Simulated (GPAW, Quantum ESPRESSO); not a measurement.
# Core-hole calculation of the Mg K edge in MgO (Periclase, Fm-3m), part 2 of 4

Do two independent programs agree on the Mg K edge of MgO (Periclase, Fm-3m)? The same cell and functional are run with XSpectra and with GPAW.

Quantum ESPRESSO 7.5 and GPAW 26.7.0; core-hole supercells, plane-wave PAW PBE.

So far. Step 2 (Ground state of the crystal (Quantum ESPRESSO)): The mesh shows a gap of 4.68 eV, so the hole is first treated in a charged cell, without the excited electron. Step 3 (Spectrum without a core hole, Mg atom 1 (Quantum …): Main maxima below 24 eV (height): 4.7 eV (0.66), 9.2 eV (0.98), 12.2 eV (3.66), 18.6 eV (0.97), 20.6 eV (1.60) and 21.8 eV (1.28). A K edge sees empty p states on the absorber.

The database entry behind the starting cell differs from later determinations by our own check (about 0.1 % long), so it need not match the best structure at ambient conditions.

**6. The atom with a core hole (Quantum ESPRESSO)**

Level of this step: all-electron atom with a core hole and its PAW potential, PBE, scalar-relativistic (Quantum ESPRESSO).

The final state has one core electron fewer, so a PAW data set is made for an atom with that hole.

Mg.pbe-nx-kjpaw-1sch.ld1.in

```
&input
   title='Mg', zed=12., rel=1, iswitch=3, dft='PBE',
   config='1s1 2s2 2p6 3s2 3p1 3d-1'
/
&inputp
   file_pseudopw='Mg.pbe-nx-kjpaw-1sch.UPF', author='',
   lpaw=.true.,
   pseudotype=3,
   lloc=-1,
   rcloc=2.0,
   which_augfun='PSQ',
   rmatch_augfun_nc=.true.,
   nlcc=.true.,
   new_core_ps=.true.,
   rcore=1.6,
   tm=.true.,
   zval=3,
   lgipaw_reconstruction=.true., use_paw_as_gipaw=.true.
/
6
3S  1  0  2.00  0.00  1.80  2.10  0.0
3S  1  0  0.00  4.00  1.80  2.10  0.0
3P  2  1  1.00  0.00  1.80  2.10  0.0
3P  2  1  0.00  3.00  1.80  2.10  0.0
3D  3  2  0.00  0.10  1.80  2.10  0.0
3D  3  2  0.00  1.00  1.80  2.10  0.0
```

Command:

```sh
> ld1.x < Mg.pbe-nx-kjpaw-1sch.ld1.in > Mg.pbe-nx-kjpaw-1sch.ld1.out
```

What it wrote:

```text
     [... banner and references ...]
PAW data will be used for GIPAW calculation
     --------------------------- All-electron run ----------------------------

     Mg
     scalar relativistic calculation

     atomic number is 12.00
     dft =PBE   lsd =0 sic =0 latt =0  beta=0.20 tr2=1.0E-14
     Exchange-correlation= PBE
                           (   1   4   3   4   0   0   0)
     mesh =1129 r(mesh) = 100.99726 a.u. xmin = -7.00 dx = 0.01250
     1 Ry =  13.60569312 eV, c = 137.03599908

     n l     nl                  e(Ry)          e(Ha)          e(eV)
     1 0     1S 1( 1.00)      -101.2275       -50.6137     -1377.2702
     2 0     2S 1( 2.00)        -7.5066        -3.7533      -102.1320
     2 1     2P 1( 6.00)        -5.1860        -2.5930       -70.5598
[...]
final scf error:  2.3E-15 reached in  33 iterations

     Etot =    -303.798207 Ry,    -151.899104 Ha,   -4133.385177 eV

     Ekin =     303.859868 Ry,     151.929934 Ha,    4134.224116 eV
     Encl =    -743.926232 Ry,    -371.963116 Ha,  -10121.632019 eV
     Eh   =     162.911612 Ry,      81.455806 Ha,    2216.525401 eV
     Exc  =     -26.643455 Ry,     -13.321728 Ha,    -362.502675 eV

     normalization and overlap integrals

     s(1S/1S) =  1.000000  <r> =   0.1274  <r2> =    0.0218  r(max) =   0.0833
     s(1S/2S) = -0.000599
     s(1S/3S) = -0.000153
     s(2S/2S) =  1.000000  <r> =   0.6486  <r2> =    0.5042  r(max) =   0.5169
     s(2S/3S) = -0.000077
     s(2P/2P) =  1.000000  <r> =   0.6047  <r2> =    0.4640  r(max) =   0.4285
     s(2P/3P) = -0.000050
     s(3S/3S) =  1.000000  <r> =   2.6054  <r2> =    7.9198  r(max) =   2.1492
     s(3P/3P) =  1.000000  <r> =   3.4034  <r2> =   13.9541  r(max) =   2.6250

[...]
final scf error:  2.3E-15 reached in  33 iterations

     Etot =    -303.798207 Ry,    -151.899104 Ha,   -4133.385177 eV

     Ekin =     303.859868 Ry,     151.929934 Ha,    4134.224116 eV
     Encl =    -743.926232 Ry,    -371.963116 Ha,  -10121.632019 eV
     Eh   =     162.911612 Ry,      81.455806 Ha,    2216.525401 eV
     Exc  =     -26.643455 Ry,     -13.321728 Ha,    -362.502675 eV

     normalization and overlap integrals

     s(1S/1S) =  1.000000  <r> =   0.1274  <r2> =    0.0218  r(max) =   0.0833
     s(1S/2S) = -0.000599
     s(1S/3S) = -0.000153
     s(2S/2S) =  1.000000  <r> =   0.6486  <r2> =    0.5042  r(max) =   0.5169
     s(2S/3S) = -0.000077
     s(2P/2P) =  1.000000  <r> =   0.6047  <r2> =    0.4640  r(max) =   0.4285
     s(2P/3P) = -0.000050
     s(3S/3S) =  1.000000  <r> =   2.6054  <r2> =    7.9198  r(max) =   2.1492
     s(3P/3P) =  1.000000  <r> =   3.4034  <r2> =   13.9541  r(max) =   2.6250

     ------------------------ End of All-electron run ------------------------

     ---------------------- Testing the pseudopotential ----------------------

     Mg
     scalar relativistic calculation

     atomic number is 12.00   valence charge is  3.00
     dft = SLA  PW   PBX  PBC   lsd =0 sic =0 latt =0  beta=0.20 tr2=1.0E-14
     mesh =1129 r(mesh) = 100.99726 xmin = -7.00 dx = 0.01250

     n l     nl             e AE (Ry)        e PS (Ry)    De AE-PS (Ry)
     1 0     3S   1( 2.00)       -0.54886       -0.54886        0.00000
     2 1     3P   1( 1.00)       -0.20784       -0.20784        0.00000

     eps = 2.2E-16  iter =  3

     Etot =    -303.798207 Ry,    -151.899104 Ha,   -4133.385177 eV
     Etotps =   -28.971870 Ry,     -14.485935 Ha,    -394.182379 eV

     Ekin =       5.460011 Ry,       2.730006 Ha,      74.287236 eV
     Encl =     -10.645357 Ry,      -5.322678 Ha,    -144.837460 eV
     Ehrt =       2.856930 Ry,       1.428465 Ha,      38.870511 eV
     Ecxc =     -26.643454 Ry,     -13.321727 Ha,    -362.502665 eV
     (Ecc =      -1.956605 Ry,      -0.978302 Ha,     -26.620962 eV)

     ---------------------- End of pseudopotential test ----------------------
```

Elapsed: 0.75 s, on 1 MPI rank of Arm Neoverse V1, shared host; peak memory 0.12 GiB.

Removing the core electron and adding it to the valence shell costs the free atom 1316.5 eV.

**7. Supercell with FCH, Mg atom 1 (Quantum ESPRESSO)**

The holes are 6.7 Å apart. The excited electron is left out and a uniform background balances the charge.

scf.in

```
&control
   calculation='scf', prefix='x', pseudo_dir='../pp', outdir='tmp', tprnfor=.true.
/
&system
   ibrav=0, nat=26, ntyp=3, nbnd=56
   ecutwfc=47, ecutrho=360
   occupations='fixed'
   tot_charge=1
/
&electrons
   conv_thr=2.6e-07, electron_maxstep=120
   mixing_beta=0.5
/
ATOMIC_SPECIES
Mg0 1.0 Mg.pbe-nx-kjpaw-1sch.UPF
Mg 1.0 Mg.pbe-nx-kjpaw.UPF
O 1.0 O.pbe-n-kjpaw.UPF
CELL_PARAMETERS angstrom
  0.00000000 6.32550000 2.10850000
  -6.32550000 -2.10850000 0.00000000
  -2.10850000 0.00000000 6.32550000
ATOMIC_POSITIONS crystal
Mg0  0.00000000 0.00000000 0.00000000
Mg   0.07692308 0.23076923 0.30769231
Mg   0.76923077 0.30769231 0.07692308
Mg   0.38461538 0.15384615 0.53846154
Mg   0.53846154 0.61538462 0.15384615
Mg   0.15384615 0.46153846 0.61538462
Mg   0.69230769 0.07692308 0.76923077
Mg   0.30769231 0.92307692 0.23076923
Mg   0.84615385 0.53846154 0.38461538
Mg   0.46153846 0.38461538 0.84615385
Mg   0.61538462 0.84615385 0.46153846
Mg   0.23076923 0.69230769 0.92307692
Mg   0.92307692 0.76923077 0.69230769
O    0.19230769 0.57692308 0.26923077
O    0.26923077 0.80769231 0.57692308
O    0.96153846 0.88461538 0.34615385
O    0.57692308 0.73076923 0.80769231
O    0.73076923 0.19230769 0.42307692
O    0.34615385 0.03846154 0.88461538
O    0.88461538 0.65384615 0.03846154
O    0.50000000 0.50000000 0.50000000
O    0.03846154 0.11538462 0.65384615
O    0.65384615 0.96153846 0.11538462
O    0.80769231 0.42307692 0.73076923
O    0.42307692 0.26923077 0.19230769
O    0.11538462 0.34615385 0.96153846
K_POINTS automatic
3 3 3 0 0 0
```

Command:

```sh
> OMP_NUM_THREADS=1 mpirun --oversubscribe --bind-to none -np 4 pw.x -nk 4 -in scf.in > scf.out
```

What it wrote:

```text
     [... banner and references ...]
[banner, memory and clock lines left out]
NOTICE: Bravais lattice has wrong number ( 3) of symmetries - symmetries are disabled
     using ibrav=0 with symmetry is DISCOURAGED, use correct ibrav instead

     G-vector sticks info

     bravais-lattice index     =            0
     lattice parameter (alat)  =      12.6001  a.u.
     unit-cell volume          =    1644.7154 (a.u.)^3
     number of atoms/cell      =           26
     number of atomic types    =            3
     number of electrons       =       104.00
     number of Kohn-Sham states=           56
     kinetic-energy cutoff     =      47.0000  Ry
     charge density cutoff     =     360.0000  Ry
     scf convergence threshold =      2.6E-07
     mixing beta               =       0.5000
     number of iterations used =            8  plain     mixing
     Exchange-correlation= SLA  PW   PBX  PBC
                           (   1   4   3   4   0   0   0)

     celldm(1)=  12.600056  celldm(2)=   0.000000  celldm(3)=   0.000000
     celldm(4)=   0.000000  celldm(5)=   0.000000  celldm(6)=   0.000000

     crystal axes: (cart. coord. in units of alat)
               a(1) = (   0.000000   0.948683   0.316228 )
               a(2) = (  -0.948683  -0.316228   0.000000 )
               a(3) = (  -0.316228   0.000000   0.948683 )

     reciprocal axes: (cart. coord. in units 2 pi/alat)
               b(1) = ( -0.364878  1.094635 -0.121626 )
               b(2) = ( -1.094635  0.121626 -0.364878 )
               b(3) = (  0.121626 -0.364878  1.094635 )

     PseudoPot. #1 for Mg:     Pseudo is Projector augmented-wave + core cor, Zval =  3.0

[...]
iteration # 20     ecut=    47.00 Ry     beta= 0.50
     Davidson diagonalization with overlap
     ethr =  5.20E-10,  avg # of iterations =  4.2

     End of self-consistent calculation

          k = 0.0000 0.0000 0.0000 (  8921 PWs)   bands (ev):

   -11.7538 -10.7757 -10.7337 -10.7336 -10.7019 -10.7019 -10.2871  -9.9469
    -9.9468  -9.9143  -9.9142  -9.9017  -9.8775   0.6285   1.6891   1.6933
     1.6933   1.7473   1.7473   1.9563   2.1158   2.1158   2.1424   2.2641
     2.2641   3.4781   3.6307   3.6307   3.6444   3.6444   3.7692   4.1500
     4.1500   4.1655   4.1656   4.2134   4.2741   4.4993   4.4993   4.5419
     4.5749   4.5749   4.8308   4.8308   4.8602   4.9745   5.0591   5.0944
     5.0944   5.7403   5.7652   5.7652  10.0221  13.5873  14.2316  14.2344

     [... bands of 13 further k-points ...]

     highest occupied, lowest unoccupied level (ev):     5.7652   10.0221

!    total energy              =    -978.18564298 Ry
     total all-electron energy =     -7072.672039 Ry
     estimated scf accuracy    <       0.00000006 Ry

     The total energy is the sum of the following terms:
     one-electron contribution =    -119.43134534 Ry
     hartree contribution      =     133.48288099 Ry
     xc contribution           =    -153.45914832 Ry
     ewald contribution        =    -346.02802409 Ry
     one-center paw contrib.   =    -492.75000621 Ry

     convergence has been achieved in  20 iterations

     Forces acting on atoms (cartesian axes, Ry/au):

     atom    1 type  1   force =     0.00000000    0.00000000    0.00000000
     atom    2 type  2   force =    -0.01489901    0.00048338    0.00192199
     atom    3 type  2   force =    -0.00192232   -0.01489923    0.00048399
[...]
atom   25 type  3   force =     0.00627831   -0.00209825   -0.00197964
     atom   26 type  3   force =     0.07155805   -0.00348278    0.00032053

     Total force =     0.186952     Total SCF correction =     0.000043

     XML data file, charge density, pseudopotentials, collected wavefunctions
```

Wall time 3.6 min (4 MPI ranks); peak memory 0.41 GiB.

Energy with the hole: -96228.605 eV, cores included.

**8. Spectrum with FCH, Mg atom 1 (Quantum ESPRESSO)**

The Lanczos recursion gives the spectrum without computing empty bands; each polarisation needs a run of its own on the full k mesh. xe0 is set between filled and empty states, and states below it are cut. The file of filecore holds the core orbital, taken from the hole-free data set.

xspectra.in

```
&input_xspectra
   calculation='xanes_dipole', edge='K'
   prefix='x', outdir='tmp', xiabs=1, xe0=7.8936
   xonly_plot=.false., x_save_file='xanes.sav'
   xniter=3000, xcheck_conv=20, xerror=0.005
   xcoordcrys=.false., xepsilon(1)=1, xepsilon(2)=0, xepsilon(3)=0
/
&plot
   xnepoint=413, xemin=-10, xemax=45, terminator=.true., cut_occ_states=.true.
   xgamma=0.4
/
&pseudos
   filecore='../Mg.wfc'
/
&cut_occ
   cut_desmooth=0.1, cut_stepl=0.05, cut_stepu=0.05, cut_ierror=1e-5
/
4 4 4 0 0 0
```

Command:

```sh
> OMP_NUM_THREADS=1 mpirun --oversubscribe --bind-to none -np 4 xspectra.x -nk 4 -in xspectra.in > xspectra.out
```

What it wrote:

```text
     [... banner and references ...]
Reading input_file

     calculation: xanes_dipole

     xepsilon  [cartesian coordinates]:   1.000000   0.000000   0.000000

     xonly_plot: FALSE
        => complete calculation: Lanczos + spectrum plot

     filecore (core-wavefunction file): ../Mg.wfc

     main plot parameters:
        cut_occ_states: TRUE
        gamma_mode:  constant
        -> using xgamma [eV]:  0.40
        xemin [eV]: -10.00
        xemax [eV]:  45.00
        xnepoint:  413
        xe0 [eV]:   7.893600 (energy zero read in input file)

     WARNING: variable ef_r is obsolete

                      Reading SCF save directory: x.save

     tmp/x.save/

     Exchange-correlation= PBE
                           (   1   4   3   4   0   0   0)

     G-vector sticks info

                           Getting the Fermi energy

     From SCF save directory:
        ehomo [eV]:    5.7652 (highest occupied level)
        elumo [eV]:   10.0221 (lowest occupied level)
        ef    [eV]:    5.7652

     -> ef (in eV) will be written in x_save_file

                           Energy zero of the spectrum

     -> ef will NOT be used as energy zero of the spectrum
       (because xe0 read in input file)

     G-vector sticks info

     bravais-lattice index     =            0
     lattice parameter (alat)  =      12.6001  a.u.
     unit-cell volume          =    1644.7154 (a.u.)^3
     number of atoms/cell      =           26
     number of atomic types    =            3
     number of electrons       =       104.00
     number of Kohn-Sham states=           56
     kinetic-energy cutoff     =      47.0000  Ry
     charge density cutoff     =     360.0000  Ry
     Exchange-correlation= PBE
                           (   1   4   3   4   0   0   0)

     celldm(1)=  12.600056  celldm(2)=   0.000000  celldm(3)=   0.000000
     celldm(4)=   0.000000  celldm(5)=   0.000000  celldm(6)=   0.000000

     crystal axes: (cart. coord. in units of alat)
               a(1) = (   0.000000   0.948683   0.316228 )
               a(2) = (  -0.948683  -0.316228   0.000000 )
               a(3) = (  -0.316228   0.000000   0.948683 )

     reciprocal axes: (cart. coord. in units 2 pi/alat)
               b(1) = ( -0.364878  1.094635 -0.121626 )
               b(2) = ( -1.094635  0.121626 -0.364878 )
               b(3) = (  0.121626 -0.364878  1.094635 )

     PseudoPot. #1 for Mg:     Pseudo is Projector augmented-wave + core cor, Zval =  3.0

     PseudoPot. #2 for Mg:     Pseudo is Projector augmented-wave + core cor, Zval =  2.0

     ../pp/O.pbe-n-kjpaw.UPF
     Pseudo is Projector augmented-wave + core cor, Zval =  6.0
     Shape of augmentation charge: PSQ
     Using radial grid of 1095 points,  4 beta functions with:
                l(1) =   0
                l(2) =   0
                l(3) =   1
                l(4) =   1
     Q(r) pseudized with 0 coefficients

     atomic species   valence    mass     pseudopotential
     Mg0               3.00     1.00000     Mg( 1.00)
     Mg                2.00     1.00000     Mg( 1.00)
     O                 6.00     1.00000     O ( 1.00)

      2 Sym. Ops., with inversion, found

   Cartesian axes

     site n.     atom                  positions (alat units)
         1        Mg0    tau(   1) = (   0.0000000   0.0000000   0.0000000  )
         2        Mg     tau(   2) = (  -0.3162278   0.0000000   0.3162278  )
         3        Mg     tau(   3) = (  -0.3162278   0.6324555   0.3162278  )
         4        Mg     tau(   4) = (  -0.3162278   0.3162278   0.6324555  )
         5        Mg     tau(   5) = (  -0.6324555   0.3162278   0.3162278  )
         6        Mg     tau(   6) = (  -0.6324555  -0.0000000   0.6324555  )
[...]
11        Mg     tau(  11) = (  -0.9486833   0.3162278   0.6324555  )
        12        Mg     tau(  12) = (  -0.9486833  -0.0000000   0.9486833  )
        13        Mg     tau(  13) = (  -0.9486833   0.6324555   0.9486833  )
[...]
k(    4) = (   0.0912195  -0.2736586   0.8209759), wk =   0.0312500
        k(    5) = (  -0.2736586   0.0304065  -0.0912195), wk =   0.0312500
[...]
k(   62) = (  -1.0642281   0.8209759  -0.0912195), wk =   0.0312500
        k(   63) = (  -1.0338215   0.7297564   0.1824391), wk =   0.0312500
        k(   64) = (  -1.0034150   0.6385368   0.4560977), wk =   0.0312500

     Dense  grid:   189801 G-vectors     FFT dimensions: (  80,  80,  80)

     Smooth grid:    71661 G-vectors     FFT dimensions: (  60,  60,  60)

     The potential is recalculated from file :
     tmp/x.save/charge-density

     Starting wfcs are  104 atomic wfcs
     Checking if some PAW data can be deallocated...

               Reading core wavefunction file for the absorbing atom

     ../Mg.wfc successfully read

                              Attributing the PAW radii
                     for the absorbing atom [units: Bohr radius]

        PAW proj 1: r_paw(l= 0)= 3.15  (1.5*r_cut)
        PAW proj 2: r_paw(l= 0)= 3.15  (1.5*r_cut)
        PAW proj 3: r_paw(l= 1)= 3.15  (1.5*r_cut)
        PAW proj 4: r_paw(l= 1)= 3.15  (1.5*r_cut)
        PAW proj 5: r_paw(l= 2)= 3.15  (1.5*r_cut)
        PAW proj 6: r_paw(l= 2)= 3.15  (1.5*r_cut)

        NB: The calculation will not necessary use all these r_paw values.
            - For a edge in the electric-dipole approximation,
              only the r_paw(l=1) values are used.
            - For a K edge in the electric-quadrupole approximation,
              only the r_paw(l=2) values are used.

            - For a L2 or L3 edge in the electric-quadrupole approximation,

              all projectors (s, p and d) are used.

                          Starting XANES calculation
                     in the electric dipole approximation

     Method of calculation based on the Lanczos recursion algorithm
        - STEP 1: Construction of a kpoint-dependent Lanczos basis,
          in which the Hamiltonian is tridiagonal (each 'iter'
          corresponds to the calculation of one more Lanczos vector)
        - STEP 2: Calculation of the cross-section as a continued fraction
          averaged over the k-points.

     ... Begin STEP 1 ...

        Radial transition matrix element(s) used in the calculation of the
        initial vector of the Lanczos basis (|tilde{phi}_abs> normalized)
        | For PAW proj. (l=1) #1: radial matrix element =   0.027604664
        | For PAW proj. (l=1) #2: radial matrix element =   0.044924235

NB: the    16 k-point are not all listed below because npool=  4
        |-------------------------------------------------------------
        ! k-point #     1:  ( 0.0000,  0.0000,  0.0000),  0.0312,   1
        |-------------------------------------------------------------
 okvan= T
        |   Norm of the initial Lanczos vector: 0.28679911E-01
        |   Estimated error at iter     20:   1.00644857
        |   Estimated error at iter     40:   0.47263857
        |   Estimated error at iter     60:   0.22636825
        |   Estimated error at iter     80:   0.34792316
        |   Estimated error at iter    100:   0.14914600
[...]
!   => CONVERGED at iter    380 with error=  0.00369080
        |-------------------------------------------------------------
        ! k-point #     2:  ( 0.0304, -0.0912,  0.2737),  0.0312,   1
        |-------------------------------------------------------------
 okvan= T
        |   Norm of the initial Lanczos vector: 0.28679903E-01
[...]
!   => CONVERGED at iter    560 with error=  0.00295423
        |-------------------------------------------------------------
     [... 13 further k-points ...]
        ! k-point #    16:  (-0.7298, -0.1824,  0.5473),  0.0312,   1
        |-------------------------------------------------------------
 okvan= T
        |   Norm of the initial Lanczos vector: 0.28679907E-01
[...]
|   Estimated error at iter    520:   0.00551846
        |   Estimated error at iter    540:   0.00521360
        |   Estimated error at iter    560:   0.00555414
        !   => CONVERGED at iter    580 with error=  0.00252333

     Results of STEP 1 successfully written in x_save_file
     x_save_file name:
     ->  xanes.sav
     x_save_file version:  2

     ... End STEP 1 ...

     ... Begin STEP 2 ...

     The spectrum is calculated using the following parameters:
        xe0 [eV]:    7.8936
        the occupied states are elimintate from the spectrum
        xemin [eV]: -10.00
        xemax [eV]:  45.00
        xnepoint:  413
        constant broadening parameter [eV]:    0.400
        Core level energy [eV]:  -1303.
         (from electron binding energy of neutral atoms in X-ray data booklet)

     Cross-section successfully written in xanes.dat

     ... End STEP 2 ...

                                END JOB XSpectra
```

Wall time 2.8 min (4 MPI ranks); peak memory 0.25 GiB.

The Mg K spectrum, Mg atom 1, full core hole (charged cell) (energy from the lowest empty level; intensity scaled to a mean of 1 over the first 20 eV; the points at xe0, where the cut of filled states can leave a spike, are interpolated):

```csv
E (eV),intensity
-2.00,0.03
-1.25,0.04
-0.50,0.05
0.25,0.08
1.00,0.12
1.75,0.21
2.50,0.57
3.25,1.46
4.00,1.67
4.75,1.30
5.50,1.04
6.25,0.99
7.00,1.28
7.75,1.49
8.50,1.93
9.25,1.74
10.00,2.33
10.75,2.06
11.50,1.76
12.25,1.18
13.00,0.69
13.75,0.58
14.50,0.57
15.25,0.47
16.00,0.39
16.75,0.40
17.50,0.53
18.25,0.58
19.00,0.65
19.75,0.81
20.50,0.87
21.25,0.86
22.00,0.94
22.75,0.81
23.50,0.80
24.25,0.79
25.00,0.68
25.75,0.43
26.50,0.36
27.25,0.40
28.00,0.38
28.75,0.40
29.50,0.45
30.25,0.33
31.00,0.32
31.75,0.31
```

Main maxima below 24 eV (height): 3.9 eV (1.67), 8.6 eV (1.95), 10.3 eV (2.42), 22.0 eV (0.95) and 23.8 eV (0.83). 

The hole costs E(hole) − E(ground) = 1305.98 eV, and the lowest empty level of the hole cell lies at 10.02 eV, which puts the zero at 1316.00 eV. One term is added: -12.99 eV, since the hole is spin-paired here and a spin-polarised one costs that much less in the free atom (computed apart). The photon energy is then 1303.01 eV. The tabulated edge of the element is 1303 eV. The functional and the charged cell's background leave an error of a few eV in such absolute values.

(Part 2 of 4 ends here.)

[Banner, clock and machine lines of the logs are left out without a mark of their own.]

[Logs are printed without paths, hosts, clocks, repeated set-up lines and the standing remarks that a program may print on its own settings, such as how far it seeks lower states.]

[Hosts, paths, dates, database ids (printed as entryN), source tags and the programs' standing remarks are cut or masked in the printed files.]

[Lists of maxima count a maximum above −3 eV only where it reaches 4 % of the highest in the window and stands out from its surroundings by 2 % of it (1.5 % where it reaches 55 %); shoulders and weaker maxima are passed over, and of the rest the first, up to two pre-edge ones and the few strongest are named.]
